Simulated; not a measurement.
# Vibrations of species on Si(100)-2x1 dimers

Aim: bond lengths and vibrational modes of species bound on Si(100)-2x1 dimers.

Calculated with an electronic-structure code; DFT PBE, scalar-relativistic, plane waves, PAW; PAW set soft_1.

Report form: the programs' logs are mostly left out.

## Step 1: The bulk crystal behind the slab

The structure is cubic, space group Fd-3m (No. 227). The conventional cell has a = 5.450 Å, b = 5.450 Å, c = 5.450 Å, α = 90.00°, β = 90.00°, γ = 90.00°. Nearest to Si lie 4 Si at 2.36 Å.

Coordinates:

```cif
data_structure
_symmetry_space_group_name_H-M 'P 1'
_symmetry_Int_Tables_number 1
_cell_length_a 3.8537
_cell_length_b 3.8537
_cell_length_c 3.8537
_cell_angle_alpha 60.000
_cell_angle_beta 60.000
_cell_angle_gamma 60.000
_cell_volume 40.47
loop_
_atom_site_label
_atom_site_type_symbol
_atom_site_fract_x
_atom_site_fract_y
_atom_site_fract_z
_atom_site_occupancy
Si1 Si 0.00000 0.00000 0.00000 1
Si2 Si 0.25000 0.25000 0.25000 1
```

## Step 2: Relaxation of the host

The host crystal is relaxed at the same level, and its volume sets the scale of the cells that follow.

The input, input.yaml:

```yaml
crystal:
  lattice:
    - [0.0, 2.725, 2.725]
    - [2.725, 0.0, 2.725]
    - [2.725, 2.725, 0.0]
  atoms:
    - { symbol: Si, position: [0.0, 0.0, 0.0] }
    - { symbol: Si, position: [0.25, 0.25, 0.25] }
kpoints:
  mp_grid: { grid: [10, 10, 10] }
hamiltonian:
  xc: pbe
  pseudopotentials: { kind: paw, paw: { folder: soft_1 } }
scf:
  occupations: { method: gaussian, width: 0.02 }
output:
  forces: true
  stress: true
  eigenvalues: true
relax:
  adjacent_minimum: "off"
  f_tol: 0.002
  max_steps: 60
  cell: { stress_tol: 0.02 }
```

The run is started by

```
$ dft run input.yaml --threads 8 --pin off --max-ram 20480MiB --backend cpu --events-out ev --progress --plain --runs-dir out
```

Wall time 1.6 s (8 threads of Arm Neoverse N1, shared host); peak memory 0.29 GiB.

The steps of the relaxation:

| step | energy less that of the first step (eV) | largest force component (eV/Å) | pressure (GPa) | volume (Å³) |
| --- | --- | --- | --- | --- |
| 1 | 0.0000 | 0.0000 | 0.99 | 40.47 |
| 2 | -0.0013 | 0.0000 | 0.24 | 40.81 |
| 3 | -0.0014 | 0.0000 | 0.00 | 40.91 |
| 4* | -0.0014 | 0.0000 | 0.00 | 40.91 |

Relaxation steps marked * repeat the geometry before them on a plane-wave basis chosen anew for their cell, so energy and pressure can jump there.

Forces are held to the 48 operations that the run works with; a distortion that breaks them can't arise in this run.

| conventional cell, symmetrised | before | after | change |
| --- | --- | --- | --- |
| a (Å) | 5.450 | 5.470 | +0.4 % |
| b (Å) | 5.450 | 5.470 | +0.4 % |
| c (Å) | 5.450 | 5.470 | +0.4 % |
| volume (Å³/atom) | 20.23 | 20.46 | +1.1 % |

Final coordinates:

```cif
data_structure
_symmetry_space_group_name_H-M 'P 1'
_symmetry_Int_Tables_number 1
_cell_length_a 3.8677
_cell_length_b 3.8677
_cell_length_c 3.8677
_cell_angle_alpha 60.000
_cell_angle_beta 60.000
_cell_angle_gamma 60.000
_cell_volume 40.91
loop_
_atom_site_label
_atom_site_type_symbol
_atom_site_fract_x
_atom_site_fract_y
_atom_site_fract_z
_atom_site_occupancy
Si1 Si 0.00000 0.00000 0.00000 1
Si2 Si 0.25000 0.25000 0.25000 1
```

Numbers from this step:

| Quantity | Value |
| --- | --- |
| pressure | 0.004525 GPa |
| gap on the k-mesh | 0.6174 eV |
| volume per atom | 20.46 Å³ |

The forces vanish by symmetry.

## Step 3: Relaxation in the fixed cell: Br on both atoms of the dimer

The slab carries Br on both atoms of the dimer. Its plane takes the lattice constant of the bulk relaxed at this level. The lowest layers and the H atoms that close the back face are held, and the other atoms relax. The program lengthens the typed cell of 26.2 Å along the normal to 46.0 Å, as its cut-off of the electrostatics needs, and moves no atom.

System of this step: Br on both atoms of the dimer on Si(100)-2x1 dimers. The cell holds 20 atoms: 14 Si, 4 H and 2 Br. Its edges and angles: a = 7.735 Å, b = 3.868 Å, c = 46.029 Å, α = 90.0°, β = 90.0°, γ = 90.0°. It derives from Si. Vacuum lies along c.

The input, input.yaml:

```yaml
crystal:
  lattice:
    - [7.7354058354, 0.0, 0.0]
    - [0.0, 3.8677029177, 0.0]
    - [0.0, 0.0, 26.1691015689]
  atoms:
    - { symbol: Si, position: [0.0, 0.0, 0.32078] }
    - { symbol: Si, position: [0.5, 0.0, 0.32078] }
    - { symbol: Si, position: [0.25, 0.0, 0.373034] }
    - { symbol: Si, position: [0.75, 0.0, 0.373034] }
    - { symbol: Si, position: [0.25, 0.5, 0.425288] }
    - { symbol: Si, position: [0.75, 0.5, 0.425288] }
    - { symbol: Si, position: [0.0, 0.5, 0.477542] }
    - { symbol: Si, position: [0.5, 0.5, 0.477542] }
    - { symbol: Si, position: [0.0, 0.0, 0.529796] }
    - { symbol: Si, position: [0.5, 0.0, 0.529796] }
    - { symbol: Si, position: [0.25, 0.0, 0.58205] }
    - { symbol: Si, position: [0.75, 0.0, 0.58205] }
    - { symbol: Si, position: [0.346175, 0.5, 0.628551] }
    - { symbol: Si, position: [0.653825, 0.5, 0.628551] }
    - { symbol: H, position: [0.0, 0.317043, 0.287637] }
    - { symbol: H, position: [0.0, 0.682957, 0.287637] }
    - { symbol: H, position: [0.5, 0.317043, 0.287637] }
    - { symbol: H, position: [0.5, 0.682957, 0.287637] }
    - { symbol: Br, position: [0.249056, 0.5, 0.712363] }
    - { symbol: Br, position: [0.750944, 0.5, 0.712363] }
  periodic: [true, true, false]
kpoints:
  mp_grid: { grid: [4, 8, 1] }
hamiltonian:
  xc: pbe
  pseudopotentials: { kind: paw, paw: { folder: soft_1 } }
scf:
  occupations: { method: gaussian, width: 0.03 }
output:
  forces: true
  eigenvalues: true
relax:
  adjacent_minimum: "off"
  f_tol: 0.003
  max_steps: 120
  constraints: [{ sites: [0, 1, 2, 3, 14, 15, 16, 17] }]
```

Wall time 2.7 min (8 threads); peak memory 3.5 GiB.

The steps of the relaxation:

| step | energy less that of the first step (eV) | largest force component (eV/Å) |
| --- | --- | --- |
| 1 | 0.0000 | 1.0758 |
| 2 | -0.2143 | 0.1124 |
| 3 | -0.2189 | 0.0254 |
| 4 | -0.2192 | 0.0075 |
| 5 | -0.2192 | 0.0005 |

The run keeps the 4 symmetry operations that it works with, so distortions that break them were not tested.

The atoms that moved most (Å):

| atom | dx | dy | dz | length |
| --- | --- | --- | --- | --- |
| Si10 | 0.000 | 0.000 | -0.123 | 0.123 |
| Si9 | 0.000 | 0.000 | 0.107 | 0.107 |
| Si12 | -0.095 | 0.000 | -0.004 | 0.095 |
| Si11 | 0.095 | 0.000 | -0.004 | 0.095 |
| Si8 | 0.000 | 0.000 | -0.085 | 0.085 |
| Br19 | 0.001 | 0.000 | -0.084 | 0.084 |
| Br20 | -0.001 | 0.000 | -0.084 | 0.084 |
| Si7 | 0.000 | 0.000 | 0.070 | 0.070 |

This step gave:

```
gap on the k-mesh : 1.034 eV
```

The largest force component left on a free atom is 0.46 meV/Å.

## Step 4: Modes of the chosen sites: Br on both atoms of the dimer

Only 6 sites are displaced (4 Si and 2 Br), with their periodic images, and all others stay at rest. This gives the modes that are localised on these sites for less work than the whole matrix.

The input, input.yaml:

```yaml
crystal:
  lattice:
    - [7.7354058354, 0.0, 0.0]
    - [0.0, 3.8677029177, 0.0]
    - [0.0, 0.0, 46.0293956659]
  atoms:
    - { symbol: Si, position: [0.0, 0.0, 0.1823731179] }
    - { symbol: Si, position: [0.5, 0.0, 0.1823731179] }
    - { symbol: Si, position: [0.25, 0.0, 0.212081095] }
    - { symbol: Si, position: [0.75, 0.0, 0.212081095] }
    - { symbol: Si, position: [0.2461045566, 0.5, 0.2416947124] }
    - { symbol: Si, position: [0.7538954434, 0.5, 0.2416947124] }
    - { symbol: Si, position: [0.0, 0.5, 0.2730176248] }
    - { symbol: Si, position: [0.5, 0.5, 0.2696487821] }
    - { symbol: Si, position: [0.0, 0.0, 0.3035238631] }
    - { symbol: Si, position: [0.5, 0.0, 0.2985359853] }
    - { symbol: Si, position: [0.2622302592, 0.0, 0.3308343055] }
    - { symbol: Si, position: [0.7377697408, 0.0, 0.3308343055] }
    - { symbol: Si, position: [0.3431666254, 0.5, 0.3571844433] }
    - { symbol: Si, position: [0.6568333746, 0.5, 0.3571844433] }
    - { symbol: H, position: [0.0, 0.317043, 0.1635303214] }
    - { symbol: H, position: [0.0, 0.682957, 0.1635303214] }
    - { symbol: H, position: [0.5, 0.317043, 0.1635303214] }
    - { symbol: H, position: [0.5, 0.682957, 0.1635303214] }
    - { symbol: Br, position: [0.2491656295, 0.5, 0.4031741881] }
    - { symbol: Br, position: [0.7508343705, 0.5, 0.4031741881] }
  periodic: [true, true, false]
kpoints:
  mp_grid: { grid: [4, 8, 1] }
hamiltonian:
  xc: pbe
  pseudopotentials: { kind: paw, paw: { folder: soft_1 } }
scf:
  occupations: { method: gaussian, width: 0.03 }
output:
  eigenvalues: true
phonons:
  method: fd
  supercell: [1, 1, 1]
  displaced_sites: [10, 11, 12, 13, 18, 19]
  rigid_motions: translations
```

Wall time 6.1 min (8 threads); peak memory 3.8 GiB; 47 min of CPU time.

The other atoms of the cell are at rest; shares are of the kinetic energy, a minus sign marks an imaginary mode, and where like sites share a mode the one named is one choice of several. Modes of the displaced sites:

| mode | frequency (cm⁻¹) | share of Si (%) | share of Br (%) | site with the largest share | its share (%) |
| --- | --- | --- | --- | --- | --- |
| 1 | 33.1 | 3 | 97 | Br20 | 49 |
| 2 | 37.7 | 1 | 99 | Br19 | 50 |
| 3 | 40.6 | 3 | 97 | Br20 | 49 |
| 4 | 71.6 | 0 | 100 | Br19 | 50 |
| 5 | 90.1 | 97 | 3 | Si14 | 26 |
| 6 | 98.0 | 24 | 76 | Br20 | 38 |
| 7 | 106.5 | 29 | 71 | Br19 | 36 |
| 8 | 122.3 | 99 | 1 | Si11 | 26 |
| 9 | 186.9 | 91 | 9 | Si13 | 35 |
| 10 | 314.5 | 92 | 8 | Si12 | 44 |
| 11 | 317.1 | 88 | 12 | Si11 | 28 |
| 12 | 342.6 | 100 | 0 | Si12 | 46 |
| 13 | 370.8 | 91 | 9 | Si11 | 30 |
| 14 | 448.7 | 97 | 3 | Si14 | 35 |
| 15 | 464.2 | 100 | 0 | Si12 | 27 |
| 16 | 477.3 | 94 | 6 | Si13 | 34 |
| 17 | 483.4 | 100 | 0 | Si13 | 26 |
| 18 | 488.7 | 90 | 10 | Si14 | 34 |

The same force constants with another mass on the added atoms, against the natural mean mass; listed are the real modes with at least half of their motion on these atoms, followed through small steps of mass, less those that pass through avoided crossings, where the squared overlap of new and old mass-weighted patterns is under 0.8. Modes after a change of mass:

| substitution | mode | frequency (cm⁻¹) | after (cm⁻¹) | ratio |
| --- | --- | --- | --- | --- |
| 81Br | 1 | 33.1 | 32.9 | 1.006 |
| 81Br | 2 | 37.7 | 37.4 | 1.006 |
| 81Br | 3 | 40.6 | 40.4 | 1.006 |
| 81Br | 4 | 71.6 | 71.2 | 1.006 |
| 81Br | 6 | 98.0 | 97.5 | 1.005 |
| 81Br | 7 | 106.5 | 106.1 | 1.004 |

The highest mode of the block lies at 488.7 cm⁻¹; the acoustic sum rule moved it by 0.0 cm⁻¹.

## Step 5: Letting the atoms settle: H and SH on one dimer

The slab carries H and SH on one dimer. Its plane takes the lattice constant of the bulk relaxed at this level. The lowest layers and the H atoms that close the back face are held, and the other atoms relax. The program lengthens the typed cell of 26.0 Å along the normal to 45.8 Å, as its cut-off of the electrostatics needs, and moves no atom.

System of this step: H and SH on one dimer on Si(100)-2x1 dimers. The cell holds 21 atoms: 14 Si, 6 H and 1 S. Its edges and angles: a = 7.735 Å, b = 3.868 Å, c = 45.783 Å, α = 90.0°, β = 90.0°, γ = 90.0°. It derives from Si. Vacuum lies along c.

The input, input.yaml:

```yaml
crystal:
  lattice:
    - [7.7354058354, 0.0, 0.0]
    - [0.0, 3.8677029177, 0.0]
    - [0.0, 0.0, 26.0456656297]
  atoms:
    - { symbol: Si, position: [0.0, 0.0, 0.3223] }
    - { symbol: Si, position: [0.5, 0.0, 0.3223] }
    - { symbol: Si, position: [0.25, 0.0, 0.374802] }
    - { symbol: Si, position: [0.75, 0.0, 0.374802] }
    - { symbol: Si, position: [0.25, 0.5, 0.427304] }
    - { symbol: Si, position: [0.75, 0.5, 0.427304] }
    - { symbol: Si, position: [0.0, 0.5, 0.479805] }
    - { symbol: Si, position: [0.5, 0.5, 0.479805] }
    - { symbol: Si, position: [0.0, 0.0, 0.532307] }
    - { symbol: Si, position: [0.5, 0.0, 0.532307] }
    - { symbol: Si, position: [0.25, 0.0, 0.584808] }
    - { symbol: Si, position: [0.75, 0.0, 0.584808] }
    - { symbol: Si, position: [0.346175, 0.5, 0.63153] }
    - { symbol: Si, position: [0.653825, 0.5, 0.63153] }
    - { symbol: H, position: [0.0, 0.317043, 0.289] }
    - { symbol: H, position: [0.0, 0.682957, 0.289] }
    - { symbol: H, position: [0.5, 0.317043, 0.289] }
    - { symbol: H, position: [0.5, 0.682957, 0.289] }
    - { symbol: H, position: [0.285213, 0.5, 0.684389] }
    - { symbol: S, position: [0.745478, 0.5, 0.711] }
    - { symbol: H, position: [0.917136, 0.5, 0.701684] }
  periodic: [true, true, false]
kpoints:
  mp_grid: { grid: [4, 8, 1] }
hamiltonian:
  xc: pbe
  pseudopotentials: { kind: paw, paw: { folder: soft_1 } }
scf:
  occupations: { method: gaussian, width: 0.03 }
output:
  forces: true
  eigenvalues: true
relax:
  adjacent_minimum: "off"
  f_tol: 0.003
  max_steps: 120
  constraints: [{ sites: [0, 1, 2, 3, 14, 15, 16, 17] }]
```

It took 4.6 min on 8 threads; peak memory 3.4 GiB.

The steps of the relaxation:

| step | energy less that of the first step (eV) | largest force component (eV/Å) |
| --- | --- | --- |
| 1 | 0.0000 | 1.0756 |
| 2 | -0.1478 | 0.6761 |
| 3 | -0.2117 | 0.3611 |
| 4 | -0.2150 | 0.2449 |
| 5 | -0.2179 | 0.0307 |
| 6 | -0.2182 | 0.0166 |
| 7 | -0.2183 | 0.0014 |
| 8 | -0.2184 | 0.0022 |
| 9 | -0.2184 | 0.0006 |

Forces are held to the 2 operations that the run works with; a distortion that breaks them can't arise in this run.

The atoms that moved most (Å):

| atom | dx | dy | dz | length |
| --- | --- | --- | --- | --- |
| Si10 | 0.001 | 0.000 | -0.136 | 0.136 |
| S20 | -0.124 | 0.000 | 0.037 | 0.130 |
| H21 | -0.116 | 0.000 | 0.049 | 0.126 |
| Si9 | -0.004 | 0.000 | 0.118 | 0.118 |
| Si12 | -0.112 | 0.000 | 0.001 | 0.112 |
| Si11 | 0.110 | 0.000 | -0.008 | 0.110 |
| Si8 | 0.001 | 0.000 | -0.092 | 0.092 |
| H19 | -0.082 | 0.000 | 0.024 | 0.086 |

Numbers from this step:

```
gap on the k-mesh : 0.9560 eV
```

The largest force component left on a free atom is 0.65 meV/Å.

## Step 6: Modes of the chosen sites: H and SH on one dimer

Only 7 sites are displaced (4 Si, 2 H and 1 S), with their periodic images, and all others stay at rest. This gives the modes that are localised on these sites for less work than the whole matrix.

The input, input.yaml:

```yaml
crystal:
  lattice:
    - [7.7354058354, 0.0, 0.0]
    - [0.0, 3.8677029177, 0.0]
    - [0.0, 0.0, 45.7825417915]
  atoms:
    - { symbol: Si, position: [0.0, 0.0, 0.1833563123] }
    - { symbol: Si, position: [0.5, 0.0, 0.1833563123] }
    - { symbol: Si, position: [0.25, 0.0, 0.2132246745] }
    - { symbol: Si, position: [0.75, 0.0, 0.2132246745] }
    - { symbol: Si, position: [0.2458242341, 0.5, 0.2429963187] }
    - { symbol: Si, position: [0.7542803659, 0.5, 0.2429962661] }
    - { symbol: Si, position: [-5.1749e-06, 0.5, 0.2746436059] }
    - { symbol: Si, position: [0.5000913719, 0.5, 0.2709505889] }
    - { symbol: Si, position: [-0.0005031045, 0.0, 0.3054055906] }
    - { symbol: Si, position: [0.5001656305, 0.0, 0.2998636505] }
    - { symbol: Si, position: [0.2641936391, 0.0, 0.3325327325] }
    - { symbol: Si, position: [0.735492058, 0.0, 0.3327278672] }
    - { symbol: Si, position: [0.3435543843, 0.5, 0.3591340728] }
    - { symbol: Si, position: [0.6561578493, 0.5, 0.3596946907] }
    - { symbol: H, position: [0.0, 0.317043, 0.1644119586] }
    - { symbol: H, position: [0.0, 0.682957, 0.1644119586] }
    - { symbol: H, position: [0.5, 0.317043, 0.1644119586] }
    - { symbol: H, position: [0.5, 0.682957, 0.1644119586] }
    - { symbol: H, position: [0.2745735471, 0.5, 0.3898640023] }
    - { symbol: S, position: [0.7294415161, 0.5, 0.4053016662] }
    - { symbol: H, position: [0.9020834101, 0.5, 0.4002647357] }
  periodic: [true, true, false]
kpoints:
  mp_grid: { grid: [4, 8, 1] }
hamiltonian:
  xc: pbe
  pseudopotentials: { kind: paw, paw: { folder: soft_1 } }
scf:
  occupations: { method: gaussian, width: 0.03 }
output:
  eigenvalues: true
phonons:
  method: fd
  supercell: [1, 1, 1]
  displaced_sites: [10, 11, 12, 13, 18, 19, 20]
  rigid_motions: translations
```

Run time: 13 min. Hardware: 8 threads; peak memory 3.7 GiB.

The other atoms of the cell are at rest; shares are of the kinetic energy, a minus sign marks an imaginary mode, and where like sites share a mode the one named is one choice of several. Modes of the displaced sites:

| mode | frequency (cm⁻¹) | share of Si (%) | share of H (%) | share of S (%) | site with the largest share | its share (%) |
| --- | --- | --- | --- | --- | --- | --- |
| 1 | -135.1 | 0 | 100 | 0 | H21 | 100 |
| 2 | 59.7 | 6 | 4 | 89 | S20 | 89 |
| 3 | 70.6 | 15 | 0 | 85 | S20 | 85 |
| 4 | 94.0 | 85 | 0 | 14 | Si14 | 23 |
| 5 | 123.5 | 99 | 1 | 0 | Si11 | 27 |
| 6 | 135.1 | 50 | 2 | 48 | S20 | 48 |
| 7 | 152.4 | 90 | 4 | 6 | Si13 | 42 |
| 8 | 197.6 | 93 | 3 | 4 | Si13 | 59 |
| 9 | 331.4 | 92 | 1 | 7 | Si12 | 49 |
| 10 | 342.9 | 100 | 0 | 0 | Si12 | 56 |
| 11 | 351.7 | 92 | 4 | 3 | Si11 | 37 |
| 12 | 412.1 | 90 | 2 | 8 | Si12 | 31 |
| 13 | 445.2 | 95 | 4 | 1 | Si11 | 48 |
| 14 | 453.7 | 93 | 7 | 0 | Si11 | 38 |
| 15 | 472.3 | 97 | 3 | 0 | Si14 | 37 |
| 16 | 514.3 | 67 | 9 | 25 | Si14 | 56 |
| 17 | 596.5 | 11 | 89 | 0 | H19 | 89 |
| 18 | 602.1 | 17 | 82 | 1 | H19 | 82 |
| 19 | 707.5 | 4 | 91 | 5 | H21 | 91 |
| 20 | 2094.0 | 3 | 97 | 0 | H19 | 97 |
| 21 | 2588.6 | 0 | 97 | 3 | H21 | 97 |

The same force constants with another mass on the added atoms, against the natural mean mass; listed are the real modes with at least half of their motion on these atoms, followed through small steps of mass, less those that pass through avoided crossings, where the squared overlap of new and old mass-weighted patterns is under 0.8. Modes after a change of mass:

| substitution | mode | frequency (cm⁻¹) | after (cm⁻¹) | ratio |
| --- | --- | --- | --- | --- |
| D for H | 20 | 2094.0 | 1506.4 | 1.39 |
| D for H | 21 | 2588.6 | 1858.8 | 1.393 |
| 34S | 2 | 59.7 | 58.2 | 1.026 |
| 34S | 3 | 70.6 | 68.9 | 1.025 |

The highest mode of the block lies at 2588.6 cm⁻¹; the acoustic sum rule moved it by 0.0 cm⁻¹. The block has 1 imaginary mode, 135i cm⁻¹, so this structure is not a minimum.

## Step 7: All members side by side

The members are set side by side.

The anchoring bond is the shortest distance from the first added atom to the slab, and like atoms elsewhere in the cell can differ; degenerate modes stand as often as they occur. The species side by side:

| species | coverage (monolayer) | anchoring bond | its length (Å) | highest level (cm⁻¹) | second (cm⁻¹) | third (cm⁻¹) |
| --- | --- | --- | --- | --- | --- | --- |
| Br on both atoms of the dimer | 1 | Br-Si | 2.238 | 488.7 | 483.4 | 477.3 |
| H and SH on one dimer | 1 | H-Si | 1.505 | 2589 | 2094 | 707.5 |

## Step 8: Results

```
highest mode of the block of 6 sites, Br on both atoms of the dimer : 488.7 cm⁻¹
highest mode of the block of 7 sites, H and SH on one dimer         : 2588.6 cm⁻¹
```

**Reading.** The block has imaginary modes with H and SH on one dimer: the structure there is a saddle held by symmetry, a lower one exists, and its modes can differ widely from these. With Br on both atoms of the dimer the highest mode of the block lies at 489 cm⁻¹, 90 % on Si and 10 % on Br. With H and SH on one dimer the highest mode of the block lies at 2589 cm⁻¹, 97 % on H. With all atoms beyond the displaced ones at rest, modes that spread into the slab are only rough; stretches of light atoms, well above the modes of the substrate atoms, are the least affected. Periodic images of the cell move in phase at the zone centre; where a cell holds several like groups, their modes come as in-phase and out-of-phase combinations. The H atoms on the back face are held at typed positions, closer to each other than they would relax to, which bears on the gap of the slab more than on the modes of the front face. Modes of hydrogen are strongly anharmonic, so measured lines can lie well away from these harmonic values. These are harmonic frequencies at zero temperature: anharmonic shifts, linewidths and thermal expansion are left out.

[Logs are printed without paths, hosts, clocks, repeated set-up lines and the standing remarks that a program may print on its own settings, such as how far it seeks lower states.]

[Hosts, paths, dates, database ids (printed as entryN), source tags and the programs' standing remarks are cut or masked in the printed files.]
